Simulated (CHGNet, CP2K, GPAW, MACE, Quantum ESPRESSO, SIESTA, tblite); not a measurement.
# Twisted Ti2CO2 MXene bilayer, 21.79° (70 atoms) in GPAW

How near does GPAW come to plane waves for twisted Ti2CO2 MXene bilayer, 21.79° (70 atoms)?

Main program and level: GPAW 26.7.0; the method is named at each step.

### 1. Starting point

The cell holds 70 atoms: 14 C, 28 Ti and 28 O. Its edges and angles: a = 8.017 Å, b = 8.017 Å, c = 23.630 Å, α = 90.0°, β = 90.0°, γ = 120.0°. It derives from Ti2CO2 (Ti2CO2 MXene). Ti2CO2 MXene (a = 3.03 Å) under Ti2CO2 MXene (a = 3.03 Å), bilayer, commensurate cell of 7 unit cells a layer, twist 21.79 deg; facing planes 2.75 Å apart; 12 Å of vacuum; layers as built, displaced by a Gaussian of 0.01 Å. Then every atom was moved at random, 0.05 Å r.m.s. a Cartesian component. Regions: layer 1, 35 atoms (7 C, 14 Ti and 14 O); layer 2, 35 atoms (7 C, 14 Ti and 14 O). Vacuum lies along c.

The yardstick, on the same geometry:

| Item | Value |
| --- | --- |
| method | Kohn-Sham DFT, PBE, SSSP efficiency 1.3.0 pseudopotentials, plane waves (Quantum ESPRESSO 7.5); sssp-pbe-1.3.0-efficiency, cutoffs 60/480 Ry, Γ point |
| r.m.s. force component | 0.7965 eV/Å |
| longest force | 4.204 eV/Å |
| time | 12 min on 4 MPI ranks of Arm Neoverse N1, shared host |
| CPU time | 49 min |

### 2. PBE, plane waves 550 eV

Method: Kohn-Sham DFT, PBE, PAW, plane waves.

run.py

```python
import numpy as np
from ase.io import read
from gpaw import GPAW, FermiDirac, PW
from ase.parallel import parprint as print

atoms = read("structure.xyz")
atoms.calc = GPAW(
    mode=PW(550),
    xc="PBE",
    kpts={"size": (1, 1, 1), "gamma": True},
    occupations=FermiDirac(0.05),
    maxiter=200,
    symmetry={"point_group": False},
    nbands=332,
    txt="gpaw.txt",
)
energy = atoms.get_potential_energy(force_consistent=True)
forces = atoms.get_forces()
print(f"energy {energy:.6f} eV")
print("forces (eV/A)")
for i, (a, f) in enumerate(zip(atoms, forces)):
    print(f"{i:4d} {a.symbol:2s} {f[0]:10.5f} {f[1]:10.5f} {f[2]:10.5f}")
print(f"Fermi level {atoms.calc.get_fermi_level():.4f} eV")
for k in range(len(atoms.calc.get_ibz_k_points())):
    for s in range(atoms.calc.get_number_of_spins()):
        e = atoms.calc.get_eigenvalues(kpt=k, spin=s)
        n = np.searchsorted(e, atoms.calc.get_fermi_level())
        print(f"k {k} spin {s} levels about the Fermi level:", np.round(e[max(n - 6, 0):n], 4).tolist(), "|", np.round(e[n:n + 6], 4).tolist())
```

structure.xyz

```xyz
70
Lattice="8.01660 0.00000 0.00000 -4.00830 6.94258 0.00000 0.00000 0.00000 23.63000" Properties=species:S:1:pos:R:3 pbc="T T T"
C 3.94004 6.89836 8.23505
Ti 0.53082 1.58020 9.54959
Ti 1.68577 0.35386 6.86310
O 1.72305 0.33665 10.39649
O 0.53166 1.63040 5.99422
C -0.57026 2.99496 8.20363
Ti -0.09780 4.71415 9.57653
Ti 1.16084 3.21379 6.87208
O 1.09571 3.34188 10.45108
O 0.00212 4.62785 6.00037
C -1.16722 5.90591 8.16133
Ti 3.39671 0.71189 9.44467
Ti 0.59187 6.28095 6.93351
O 0.55928 6.25603 10.45793
O 3.36862 0.64656 6.01171
C 2.34594 1.93511 8.19748
Ti 2.82373 3.65284 9.52951
Ti 4.00730 2.28112 6.83923
O 4.00894 2.27633 10.46714
O 2.82649 3.61583 6.00037
C 1.69723 4.97734 8.17551
Ti 2.33307 6.61975 9.47445
Ti 3.46710 5.24026 6.86570
O 3.49179 5.28247 10.38397
O 2.23932 6.64134 5.98997
C 5.10313 1.04278 8.29224
Ti 5.60192 2.64971 9.62190
Ti 6.94574 1.32937 6.96518
O 6.93344 1.31749 10.44989
O 5.74670 2.76884 6.03321
C 4.54373 4.00629 8.15046
Ti -2.85443 5.60995 9.49831
Ti -1.71399 4.32988 6.85955
O -1.78321 4.34092 10.50590
O -2.87579 5.68597 5.95878
C -1.74590 5.03733 15.37321
Ti -0.53611 6.24492 16.63079
Ti 0.04702 4.63882 14.05607
O 0.09420 4.60196 17.51456
O -0.54016 6.32219 13.16593
C -3.98064 6.93994 15.35147
Ti 1.12321 1.32006 16.70995
Ti -2.28722 6.70445 14.11302
O -2.23298 6.59760 17.55071
O 1.14317 1.33506 13.26612
C 0.62794 3.08556 15.42661
Ti 1.65174 4.29982 16.78935
Ti 2.29720 2.71795 14.12601
O 2.29808 2.62784 17.66602
O 1.76874 4.28350 13.23753
C 1.17507 5.97728 15.34343
Ti 6.26790 0.36122 16.66600
Ti 2.85720 5.54268 14.11940
O 2.87379 5.63862 17.60931
O 6.26513 0.33741 13.20043
C 2.86890 1.06888 15.39684
[... 10 atom lines left out ...]
Ti -1.08360 3.27718 16.71397
Ti -0.55030 1.66740 14.03976
O -0.57403 1.57034 17.62798
O -1.17419 3.37673 13.15553
```

Command:

```bash
$ OMP_NUM_THREADS=1 mpirun -np 2 gpaw python run.py > output.txt
```

What it wrote:

```text
energy -593.747134 eV
forces (eV/A)
   0 C     0.68566    1.24670   -0.65608
   1 Ti    0.05194    1.34577   -0.43595
   2 Ti    0.86510   -1.26337    0.88736
   3 O    -0.35115   -0.12954    0.46015
   4 O     0.22578    0.03981   -0.97516
   5 C    -0.04795   -0.52217   -0.06384
   6 Ti    0.89956   -0.65360   -0.37223
   7 Ti   -0.88557    1.64586    1.28734
   8 O     0.43124   -0.29285   -0.44444
   9 O     0.23163    0.18166   -0.44843
  10 C    -0.33783    0.90421    1.01495
  11 Ti    0.41308   -0.82663    0.05721
  12 Ti    0.62099   -1.02567   -0.14170
  13 O     0.12370    0.17138   -0.27110
  14 O     0.50081    0.45089   -0.80414
  15 C    -0.84367    0.79978   -0.22067
  16 Ti   -0.80914    0.41503   -0.56075
  17 Ti    0.72776    0.18495    0.86300
  18 O    -0.73926    0.52102    0.37515
  19 O     0.36989   -0.03816   -1.03768
  20 C     0.28631   -0.13713    0.64306
  21 Ti   -1.24469   -0.48561    0.21423
  22 Ti   -0.58078    0.14039    0.63531
  23 O    -0.91839   -0.32293    0.74339
[...]
62 Ti   -1.10901    0.64073   -0.35164
  63 O     0.82955    1.10869    0.34415
  64 O     0.38046    0.38285    0.08350
  65 C     0.30167    0.55928   -1.06177
  66 Ti   -1.42012   -0.76112   -0.75541
  67 Ti   -0.90626   -0.68167    0.61816
  68 O     0.26345    1.09330    0.37304
  69 O     0.78066   -0.58321    0.21904
Fermi level 2.3582 eV
k 0 spin 0 levels about the Fermi level: [0.8911, 1.1943, 1.9983, 2.0215, 2.0707, 2.1641] | [2.5606, 2.6534, 2.659, 2.6721, 2.7505, 2.7559]
```

gpaw.txt:

```text
Input parameters:
  mode=PW(ecut=550.0),
  kpts=MonkhorstPack(size=(1, 1, 1), gamma=True),
  maxiter=200,
  nbands=332,
  occupations=Occupations(name='fermi-dirac', width=0.05, fixmagmom=False),
  symmetry=Symmetry(point_group=False),
  xc=XC(name='PBE')
Diagonalizing LCAO Hamiltonian
Converting LCAO to pw mode
Unit cell  # Å
| periodic |         x |        y |         z |   lengths |     angles |
|----------|-----------|----------|-----------|-----------|------------|
|      yes |  8.016600 | 0.000000 |  0.000000 |  8.016600 |  90.000000 |
|      yes | -4.008300 | 6.942580 |  0.000000 |  8.016601 |  90.000000 |
|      yes |  0.000000 | 0.000000 | 23.630000 | 23.630000 | 119.999997 |
Number of symmetries: 1
Symmetry operations  # r_c * U_cc + t_c -> r_c
|   | kind |            matrix            |
|---|------|------------------------------|
| 0 |  E   |  1, 0, 0,  0, 1, 0,  0, 0, 1 |
BZ-sampling:
  Number of BZ points: 1
  Number of IBZ points: 1
[... lines left out ...]
  PPCG
  Converge bands: occupied
  niter=2
density mixing:
  MSR1-Mixer
occupation numbers:
  Fermi-Dirac:
    width: 0.0500  # eV
poisson solver:
  ecut: 4400.0  # eV
xc functional:
  name: PBE with 2 nearest neighbor stencil
convergence criteria:
- Maximum [total energy] change in last 3 cyles: 0.0005 eV / valence electron
- Maximum integral of absolute [dens]ity change: 0.0001 electrons / valence electron
- Maximum integral of absolute [eigenst]ate change: 4e-08 eV^2 / valence electron
maximum number of iterations: 200
SCF iterations
|iter     |      energy | eigst |  dens |
|---------|-------------|-------|-------|
|iter:   1| -690.660262 | +0.20 |       |
|iter:   2| -657.151487 | -0.61 | -0.78 |
|iter:   3| -595.911897 | +0.67 | -0.85 |
|iter:   4| -601.021652 | -0.14 | -1.30 |
[...]
|iter:  10| -593.847280 | -1.55 | -1.89 |
|iter:  11| -593.768715 | -1.82 | -2.14 |
|iter:  12| -593.747179c| -2.42 | -2.38 |
|iter:  13| -593.743477c| -2.87 | -2.62 |
|iter:  14| -593.741331c| -3.06 | -2.82 |
[...]
|iter:  18| -593.732867c| -5.08 | -3.70 |
|iter:  19| -593.732967c| -5.59 | -3.93 |
|iter:  20| -593.733108c| -5.59 | -4.22c|
|iter:  21| -593.733070c| -5.82 | -4.25c|
|iter:  22| -593.733038c| -6.44 | -4.43c|
|iter:  23| -593.733039c| -7.22 | -4.78c|
|iter:  24| -593.733046c| -7.44c| -5.05c|
Converged in 24 steps
Energy contributions relative to reference atoms: (reference = -721803.057935)
Energy contributions:
  Kinetic:         592.453804
  Coulomb:        -666.142478
  Zero:              6.000727
  External:          0.000000
  Xc:             -526.031010
  Entropy:          -0.028176
  Spinorbit:         0.000000
  ----------------------------
  Free energy:    -593.747134
  Extrapolated:   -593.733046
dipole moment: (-14.807083, 32.313267, -0.048212)  # |e|*Ang
Fermi level: 2.358
Eigenvalues  # (at kpt = [0.000, 0.000, 0.000])
| band index |      eig [eV] | occ [0-2] |
|------------|---------------|-----------|
|          0 |       -55.860 |     2.000 |
|        ... |               |           |
|        272 |         0.321 |     2.000 |
|        273 |         0.359 |     2.000 |
[...]
|        287 |         2.841 |     0.000 |
|        ... |               |           |
|        331 |         4.449 |     0.000 |
Gap: 0.396 eV
Transition (v -> c):
  (s=0, k=0, n=279, [0.00, 0.00, 0.00]) -> (s=0, k=0, n=280, [0.00, 0.00, 0.00])
No difference between direct/indirect transitions
```

Banners, paths, timers and routine set-up lines are dropped from the logs unmarked, and long logs keep their key lines alone; longer cuts are marked.

Compared with the plane-wave run:

```yaml
r_m_s_force_component: 0.8269 eV/Å
r_m_s_difference_of_force_components: 55.61 meV/Å
longest_difference_of_force_vectors: 219.2 meV/Å
force_difference_over_r_m_s_force: 6.981 %
slope_of_forces_against_the_reference_s: 1.036
correlation_of_force_components: 0.9983
spacing_of_highest_filled_and_lowest_empty_level: 0.3965 eV
```

Length of the force difference by element (eV/Å):

```
element  atoms   mean   most
      C     14  0.018  0.025
      O     28   0.12   0.22
     Ti     28  0.077   0.18
```

Levels nearest the highest filled one (eV from it): -1.27, -0.97, -0.17, -0.14, -0.09, 0.00, 0.40, 0.49, 0.49, 0.51, 0.59, 0.59.

Local excerpt of 9 atoms (numbers count through the whole input) about Ti47, which bears the longest force; x, y, z are measured from there.

```
atom      x      y      z  distance (Å)  bonds     Fx     Fy  Fz (eV/Å)
Ti47   0.00   0.00   0.00          0.00      6   4.12  -0.82      -1.23
 O39  -1.56   0.30   0.73          1.74      3  -2.57   0.96       2.85
 O54   1.22   1.34   0.82          1.99      3   0.06  -0.07      -0.01
 O49   0.65  -1.67   0.88          2.00      3  -0.38   0.19      -0.35
 C46  -1.02  -1.21  -1.36          2.09      6  -1.12  -1.21      -0.39
 C51  -0.48   1.68  -1.45          2.27      6  -0.61   0.10       1.05
 C61   1.80  -0.34  -1.39          2.30      6   0.03   0.40      -0.67
Ti67  -2.74  -1.02  -0.08          2.92      6  -1.42  -0.76      -0.76
Ti37  -2.19   1.95  -0.16          2.93      6  -0.54   0.69      -0.99
```

Atoms are counted from 1 here, from 0 in the log.

Forces lie 7.0 % from the reference's.

Further runs of this program without a result: GPAW PBE, LCAO dzp, h 0.18 Å (cut off at its time limit); GPAW PBE, LCAO dzp, h 0.16 Å (cut off at its time limit).

### 3. What came out

| Item | Value |
| --- | --- |
| force difference from the reference | GPAW PBE, plane waves 550 eV, 7.0 % |

What this shows: PBE on plane waves or a grid with other potentials, cutoffs or grids differs from the reference by 7.0 % (GPAW PBE, plane waves 550 eV) of the r.m.s. force; potentials, valence shells or grid differ, and the table alone doesn't part them. The reference's PBE has no dispersion term, which matters for the binding between molecules or layers. The runs have no spin polarisation, so any moments at edges, vacancies or dangling bonds can't form. The electronic-structure runs sample only Γ, in a cell whose shortest periodic width is 7 Å.

[Also dropped from logs without a mark: logging warnings of Python, and SIESTA's first energy breakdown and zero terms.]

[Logs are printed without paths, hosts, clocks, repeated set-up lines and the standing remarks that a program may print on its own settings, such as how far it seeks lower states.]

[Hosts, paths, dates, database ids (printed as entryN), source tags and the programs' standing remarks are cut or masked in the printed files.]
